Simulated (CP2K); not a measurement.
# Near-edge X-ray absorption of thiirane by TDDFT, part 2 of 3

Wanted: line positions and strengths at the S L₂,₃ and C K edges of thiirane.

CP2K 2026.2; core excitations of thiirane by linear-response TDDFT with core-valence separation.

So far. Step 2 (Geometry): The optimisation converged. Bond lengths (Å): C1–C2 1.490, C1–S3 1.821, C2–S3 1.820, C–H 1.091. Step 4 (GW2X correction, S L₂,₃ edge): The lowest line over the strength cut lies at 163.86 eV, against 162.01 eV (PBEh(45%), aug-cc-pVTZ).

## 5. C K edge, PBEh(45%), aug-cc-pVTZ

Level of this step: core excitations by linear-response TDDFT with core-valence separation, all-electron GAPW, PBEh(45%) (CP2K).

One atom of each bonding pattern is excited: C1 (bonded to C, S and 2 H), counted 2 times.

File run.inp:

```
&GLOBAL
  PROJECT mol
  RUN_TYPE ENERGY
  PRINT_LEVEL LOW
&END GLOBAL
&FORCE_EVAL
  &DFT
    BASIS_SET_FILE_NAME EMSL_BASIS_SETS
    POTENTIAL_FILE_NAME POTENTIAL
    AUTO_BASIS RI_XAS MEDIUM
    CHARGE 0
    &MGRID
      CUTOFF 300
      REL_CUTOFF 50
      NGRIDS 5
    &END MGRID
    &QS
      METHOD GAPW
    &END QS
    &POISSON
      PERIODIC NONE
      PSOLVER WAVELET
    &END POISSON
    &SCF
      SCF_GUESS ATOMIC
      EPS_SCF 1.0E-07
      MAX_SCF 60
    &END SCF
    &XC
      &XC_FUNCTIONAL
        &HYB_GGA_XC_PBEH
          _BETA 0.45
        &END HYB_GGA_XC_PBEH
      &END XC_FUNCTIONAL
      &HF
        FRACTION 0.45
        &MEMORY
          MAX_MEMORY 3000
        &END MEMORY
      &END HF
    &END XC
    &XAS_TDP
      &DONOR_STATES
        DEFINE_EXCITED BY_INDEX
        ATOM_LIST 1
        STATE_TYPES 1s
        N_SEARCH 7
        LOCALIZE
      &END DONOR_STATES
      TAMM_DANCOFF T
      N_EXCITED 30
      GRID C 150 200
      &KERNEL
        RI_REGION 3
        &XC_FUNCTIONAL
          &HYB_GGA_XC_PBEH
            _BETA 0.45
          &END HYB_GGA_XC_PBEH
        &END XC_FUNCTIONAL
        &EXACT_EXCHANGE
          FRACTION 0.45
        &END EXACT_EXCHANGE
      &END KERNEL
    &END XAS_TDP
    &LOCALIZE
    &END LOCALIZE
  &END DFT
  &SUBSYS
    &CELL
      ABC 11 11 11
      PERIODIC NONE
    &END CELL
    &TOPOLOGY
      &CENTER_COORDINATES
      &END CENTER_COORDINATES
    &END TOPOLOGY
    &COORD
      C     0.744463   -0.068392   -0.037361
      C    -0.744520   -0.042173   -0.067834
      S    -0.003549    1.146773    1.094734
      H     1.234354   -0.915281    0.444315
      H     1.283370    0.354729   -0.885903
      H    -1.232278    0.397378   -0.938758
      H    -1.281841   -0.873034    0.390807
    &END COORD
    &KIND C
      BASIS_SET aug-cc-pVTZ
      POTENTIAL ALL
    &END KIND
    &KIND S
      BASIS_SET aug-cc-pVTZ
      POTENTIAL ALL
    &END KIND
    &KIND H
      BASIS_SET aug-cc-pVTZ
      POTENTIAL ALL
    &END KIND
  &END SUBSYS
&END FORCE_EVAL
```

Launch:

```bash
> OMP_NUM_THREADS=2 cp2k.psmp -i run.inp -o run.out
```

Numbers of over 12 decimals in the logs are rounded to 6 here.

What it wrote:

```text
 [... SCF ...]
 Total energy:                                              -476.634178
 [...]
  # Start of calculations for donor state of type 1s for atom   1 of kind C
    The following localized MO(s) have been associated with the donor state(s)
    based on the overlap with the components of a minimal STO basis:
                                             Spin   MO index     overlap(sum)
                                                1          2          0.99843
    The next best overlap for spin 1 is 0.00000 for MO with index    1
    Mulliken population analysis retricted to the associated MO(s) yields:
                                                  Spin  MO index     charge
                                                     1         2      0.999
    Calculations done:
    First singlet XAS excitation energy (eV):                282.866245
  !===========================================================================!
  !     End of TDDFPT driven X-rays absorption spectroscopy calculations      !
  !===========================================================================!
 ENERGY| Total FORCE_EVAL ( QS ) energy [hartree]           -476.634178
```

Wall time 78 s (2 threads of Arm Neoverse V1, shared host); peak memory 3.1 GiB.

234 basis functions. The leading line of an atom is its first one with 35 % of the strongest within 2.5 eV of its lowest line over the strength cut. The first lines with a strength over 0.0015, states within 0.01 eV together:

```csv
atom,energy (eV),states,"strength, one atom"
"C1 (bonded to C, S and 2 H), 2 alike",282.87,1,0.0500
,284.82,1,0.0061
,285.21,1,0.0206
,285.24,1,0.0036
,285.84,1,0.0048
,286.87,1,0.0039
,287.09,1,0.0094
```

On this uncorrected scale the thresholds (GW2X ionisation energy less its shift, from the run below) lie at C1 287.0 eV; lines above them are discretised continuum.

Broadened with Gaussians of full width 0.5 eV, alike atoms added (oscillator strength per eV; rows of zeros left out):

```csv
E (eV),sum
282.25,0.003
282.50,0.043
282.75,0.161
283.00,0.153
283.25,0.037
283.50,0.002
284.25,0.001
284.50,0.008
284.75,0.030
285.00,0.070
285.25,0.093
285.50,0.043
285.75,0.021
286.00,0.014
286.25,0.003
286.50,0.005
286.75,0.025
287.00,0.066
287.25,0.095
287.50,0.063
287.75,0.027
288.00,0.022
288.25,0.009
288.50,0.008
288.75,0.020
289.00,0.033
289.25,0.065
289.50,0.067
289.75,0.026
290.00,0.012
290.25,0.007
290.50,0.005
290.75,0.008
291.00,0.010
291.25,0.030
291.50,0.036
291.75,0.042
292.00,0.079
292.25,0.058
292.50,0.019
292.75,0.005
293.00,0.007
```

## 6. GW2X correction, C K edge

Changed: GW2X switched on. The orbitals of the earlier run with this functional and basis are copied in, so most of the SCF is skipped.

run.inp: that of step 5 with these lines changed.

```diff
@@ -24,3 +24,3 @@
     &SCF
-      SCF_GUESS ATOMIC
+      SCF_GUESS RESTART
       EPS_SCF 1.0E-07
@@ -63,2 +63,4 @@
       &END KERNEL
+      &GW2X
+      &END GW2X
     &END XAS_TDP
```

What it wrote:

```text
 [... SCF ...]
 Total energy:                                              -476.634178
 [...]
  # Start of calculations for donor state of type 1s for atom   1 of kind C
    The following localized MO(s) have been associated with the donor state(s)
    based on the overlap with the components of a minimal STO basis:
                                             Spin   MO index     overlap(sum)
                                                1          2          0.99843
[...]
4                        0.000003
      Final GW2X shift for this donor MO (eV):   4.483932
    Calculations done:
    First singlet XAS excitation energy (eV):                287.350172
    Ionization potentials for XPS (GW2X):                    291.453062
  !===========================================================================!
  !     End of TDDFPT driven X-rays absorption spectroscopy calculations      !
  !===========================================================================!
 ENERGY| Total FORCE_EVAL ( QS ) energy [hartree]           -475.603233
```

The job ended after 38 s (2 threads; peak memory 3.2 GiB).

The closing ENERGY line (-475.603 Ha) differs from the SCF total energy (-476.634 Ha); it is printed after the GW2X step and isn't used here.

Against PBEh(45%) in aug-cc-pVTZ, the leading line moves by +4.48 eV, to 287.35 eV.

```csv
atom,GW2X shift (eV),core ionisation energy (eV),leading line (eV),term value (eV)
C1,4.48,291.45,287.35,4.10
```

## 7. Another functional, S L₂,₃ edge

Changed: functional from PBEh(45%) to PBE0.

File run.inp:

```
&GLOBAL
  PROJECT mol
  RUN_TYPE ENERGY
  PRINT_LEVEL LOW
&END GLOBAL
&FORCE_EVAL
  &DFT
    BASIS_SET_FILE_NAME EMSL_BASIS_SETS
    POTENTIAL_FILE_NAME POTENTIAL
    AUTO_BASIS RI_XAS MEDIUM
    CHARGE 0
    &MGRID
      CUTOFF 300
      REL_CUTOFF 50
      NGRIDS 5
    &END MGRID
    &QS
      METHOD GAPW
    &END QS
    &POISSON
      PERIODIC NONE
      PSOLVER WAVELET
    &END POISSON
    &SCF
      SCF_GUESS ATOMIC
      EPS_SCF 1.0E-07
      MAX_SCF 60
    &END SCF
    &RELATIVISTIC
      METHOD ZORA
      ZORA_TYPE MP
      TRANSFORMATION ATOM
    &END RELATIVISTIC
    &XC
      &XC_FUNCTIONAL
        &HYB_GGA_XC_PBEH
        &END HYB_GGA_XC_PBEH
      &END XC_FUNCTIONAL
      &HF
        FRACTION 0.25
        &MEMORY
          MAX_MEMORY 3000
        &END MEMORY
      &END HF
    &END XC
    &XAS_TDP
      &DONOR_STATES
        DEFINE_EXCITED BY_INDEX
        ATOM_LIST 3
        STATE_TYPES 2p
        N_SEARCH 7
        LOCALIZE
      &END DONOR_STATES
      TAMM_DANCOFF T
      N_EXCITED 16
      EXCITATIONS RCS_SINGLET
      EXCITATIONS RCS_TRIPLET
      SOC
      GRID S 150 200
      &KERNEL
        RI_REGION 3
        &XC_FUNCTIONAL
          &HYB_GGA_XC_PBEH
          &END HYB_GGA_XC_PBEH
        &END XC_FUNCTIONAL
        &EXACT_EXCHANGE
          FRACTION 0.25
        &END EXACT_EXCHANGE
      &END KERNEL
    &END XAS_TDP
    &LOCALIZE
    &END LOCALIZE
  &END DFT
  &SUBSYS
    &CELL
      ABC 11 11 11
      PERIODIC NONE
    &END CELL
    &TOPOLOGY
      &CENTER_COORDINATES
      &END CENTER_COORDINATES
    &END TOPOLOGY
    &COORD
      C     0.744463   -0.068392   -0.037361
      C    -0.744520   -0.042173   -0.067834
      S    -0.003549    1.146773    1.094734
      H     1.234354   -0.915281    0.444315
      H     1.283370    0.354729   -0.885903
      H    -1.232278    0.397378   -0.938758
      H    -1.281841   -0.873034    0.390807
    &END COORD
    &KIND C
      BASIS_SET aug-cc-pVTZ
      POTENTIAL ALL
    &END KIND
    &KIND S
      BASIS_SET aug-cc-pVTZ
      POTENTIAL ALL
    &END KIND
    &KIND H
      BASIS_SET aug-cc-pVTZ
      POTENTIAL ALL
    &END KIND
  &END SUBSYS
&END FORCE_EVAL
```

What it wrote:

```text
 [... SCF ...]
 Total energy:                                              -478.148310
 [...]
  # Start of calculations for donor state of type 2p for atom   3 of kind S
    The following localized MO(s) have been associated with the donor state(s)
    based on the overlap with the components of a minimal STO basis:
                                             Spin   MO index     overlap(sum)
                                                1          5          1.43604
[...]
1         7      1.001
    Calculations done:
    First singlet XAS excitation energy (eV):                158.824830
    First triplet XAS excitation energy (eV):                158.614467
    First SOC XAS excitation energy (eV):                    158.275470
  !===========================================================================!
  !     End of TDDFPT driven X-rays absorption spectroscopy calculations      !
  !===========================================================================!
 ENERGY| Total FORCE_EVAL ( QS ) energy [hartree]           -478.148310
```

The job ended after 83 s (2 threads; peak memory 3 GiB; 2.5 min of CPU time).

The lowest line over the strength cut lies at 158.42 eV, against 162.01 eV (PBEh(45%), aug-cc-pVTZ).

## 8. Another functional, C K edge

Changed: functional from PBEh(45%) to PBE.

run.inp: that of step 5 with these lines changed.

```diff
@@ -30,12 +30,5 @@
       &XC_FUNCTIONAL
-        &HYB_GGA_XC_PBEH
-          _BETA 0.45
-        &END HYB_GGA_XC_PBEH
+        &PBE
+        &END PBE
       &END XC_FUNCTIONAL
-      &HF
-        FRACTION 0.45
-        &MEMORY
-          MAX_MEMORY 3000
-        &END MEMORY
-      &END HF
     &END XC
@@ -55,9 +48,5 @@
         &XC_FUNCTIONAL
-          &HYB_GGA_XC_PBEH
-            _BETA 0.45
-          &END HYB_GGA_XC_PBEH
+          &PBE
+          &END PBE
         &END XC_FUNCTIONAL
-        &EXACT_EXCHANGE
-          FRACTION 0.45
-        &END EXACT_EXCHANGE
       &END KERNEL
```

What it wrote:

```text
 [... SCF ...]
 Total energy:                                              -476.552558
 [...]
  # Start of calculations for donor state of type 1s for atom   1 of kind C
    The following localized MO(s) have been associated with the donor state(s)
    based on the overlap with the components of a minimal STO basis:
                                             Spin   MO index     overlap(sum)
                                                1          2          0.99778
    The next best overlap for spin 1 is 0.00000 for MO with index    1
    Mulliken population analysis retricted to the associated MO(s) yields:
                                                  Spin  MO index     charge
                                                     1         2      0.998
    Calculations done:
    First singlet XAS excitation energy (eV):                258.041145
  !===========================================================================!
  !     End of TDDFPT driven X-rays absorption spectroscopy calculations      !
  !===========================================================================!
 ENERGY| Total FORCE_EVAL ( QS ) energy [hartree]           -476.552558
```

It took 26 s on 2 threads; peak memory 1.3 GiB.

Against PBEh(45%) in aug-cc-pVTZ, the leading line moves by -13.41 eV, to 269.46 eV; the strength of C1's goes from 0.0500 to 0.0100, so the two may not be the same state. The next line of C1 over the strength cut lies 0.39 eV higher, against 1.95.

## 9. GW2X on another functional, S L₂,₃ edge

Changed: functional from PBEh(45%) to PBE0 and GW2X switched on. The orbitals of the earlier run with this functional and basis are copied in, so most of the SCF is skipped.

File run.inp:

```
&GLOBAL
  PROJECT mol
  RUN_TYPE ENERGY
  PRINT_LEVEL LOW
&END GLOBAL
&FORCE_EVAL
  &DFT
    BASIS_SET_FILE_NAME EMSL_BASIS_SETS
    POTENTIAL_FILE_NAME POTENTIAL
    AUTO_BASIS RI_XAS MEDIUM
    CHARGE 0
    &MGRID
      CUTOFF 300
      REL_CUTOFF 50
      NGRIDS 5
    &END MGRID
    &QS
      METHOD GAPW
    &END QS
    &POISSON
      PERIODIC NONE
      PSOLVER WAVELET
    &END POISSON
    &SCF
      SCF_GUESS RESTART
      EPS_SCF 1.0E-07
      MAX_SCF 60
    &END SCF
    &RELATIVISTIC
      METHOD ZORA
      ZORA_TYPE MP
      TRANSFORMATION ATOM
    &END RELATIVISTIC
    &XC
      &XC_FUNCTIONAL
        &HYB_GGA_XC_PBEH
        &END HYB_GGA_XC_PBEH
      &END XC_FUNCTIONAL
      &HF
        FRACTION 0.25
        &MEMORY
          MAX_MEMORY 3000
        &END MEMORY
      &END HF
    &END XC
    &XAS_TDP
      &DONOR_STATES
        DEFINE_EXCITED BY_INDEX
        ATOM_LIST 3
        STATE_TYPES 2p
        N_SEARCH 7
        LOCALIZE
      &END DONOR_STATES
      TAMM_DANCOFF T
      N_EXCITED 16
      EXCITATIONS RCS_SINGLET
      EXCITATIONS RCS_TRIPLET
      SOC
      GRID S 150 200
      &KERNEL
        RI_REGION 3
        &XC_FUNCTIONAL
          &HYB_GGA_XC_PBEH
          &END HYB_GGA_XC_PBEH
        &END XC_FUNCTIONAL
        &EXACT_EXCHANGE
          FRACTION 0.25
        &END EXACT_EXCHANGE
      &END KERNEL
      &GW2X
      &END GW2X
    &END XAS_TDP
    &LOCALIZE
    &END LOCALIZE
  &END DFT
  &SUBSYS
    &CELL
      ABC 11 11 11
      PERIODIC NONE
    &END CELL
    &TOPOLOGY
      &CENTER_COORDINATES
      &END CENTER_COORDINATES
    &END TOPOLOGY
    &COORD
      C     0.744463   -0.068392   -0.037361
      C    -0.744520   -0.042173   -0.067834
      S    -0.003549    1.146773    1.094734
      H     1.234354   -0.915281    0.444315
      H     1.283370    0.354729   -0.885903
      H    -1.232278    0.397378   -0.938758
      H    -1.281841   -0.873034    0.390807
    &END COORD
    &KIND C
      BASIS_SET aug-cc-pVTZ
      POTENTIAL ALL
    &END KIND
    &KIND S
      BASIS_SET aug-cc-pVTZ
      POTENTIAL ALL
    &END KIND
    &KIND H
      BASIS_SET aug-cc-pVTZ
      POTENTIAL ALL
    &END KIND
  &END SUBSYS
&END FORCE_EVAL
```

What it wrote:

```text
 [... SCF ...]
 Total energy:                                              -478.148310
 [...]
  # Start of calculations for donor state of type 2p for atom   3 of kind S
    The following localized MO(s) have been associated with the donor state(s)
    based on the overlap with the components of a minimal STO basis:
                                             Spin   MO index     overlap(sum)
                                                1          5          1.43604
[...]
First SOC XAS excitation energy (eV):                    165.415188
    Ionization potentials for XPS (GW2X + SOC):              169.577861
                                                             168.498038
                                                             168.480953
  !===========================================================================!
  !     End of TDDFPT driven X-rays absorption spectroscopy calculations      !
  !===========================================================================!
 ENERGY| Total FORCE_EVAL ( QS ) energy [hartree]           -477.149878
```

Wall time 44 s (2 threads); peak memory 3.4 GiB; 80 s of CPU time.

The closing ENERGY line (-477.150 Ha) differs from the SCF total energy (-478.148 Ha); it is printed after the GW2X step and isn't used here.

The lowest line over the strength cut lies at 165.53 eV, against 162.01 eV (PBEh(45%), aug-cc-pVTZ).

Core ionisation energies at this level: S3 168.48/168.50/169.58 eV; the 2p½ level lies 1.09 eV above the 2p3/2 pair.

(Part 2 of 3 ends here.)

[Banner, clock and machine lines of the logs are left out without a mark of their own.]

[Logs are printed without paths, hosts, clocks, repeated set-up lines and the standing remarks that a program may print on its own settings, such as how far it seeks lower states.]

[Hosts, paths, dates, database ids (printed as entryN), source tags and the programs' standing remarks are cut or masked in the printed files.]
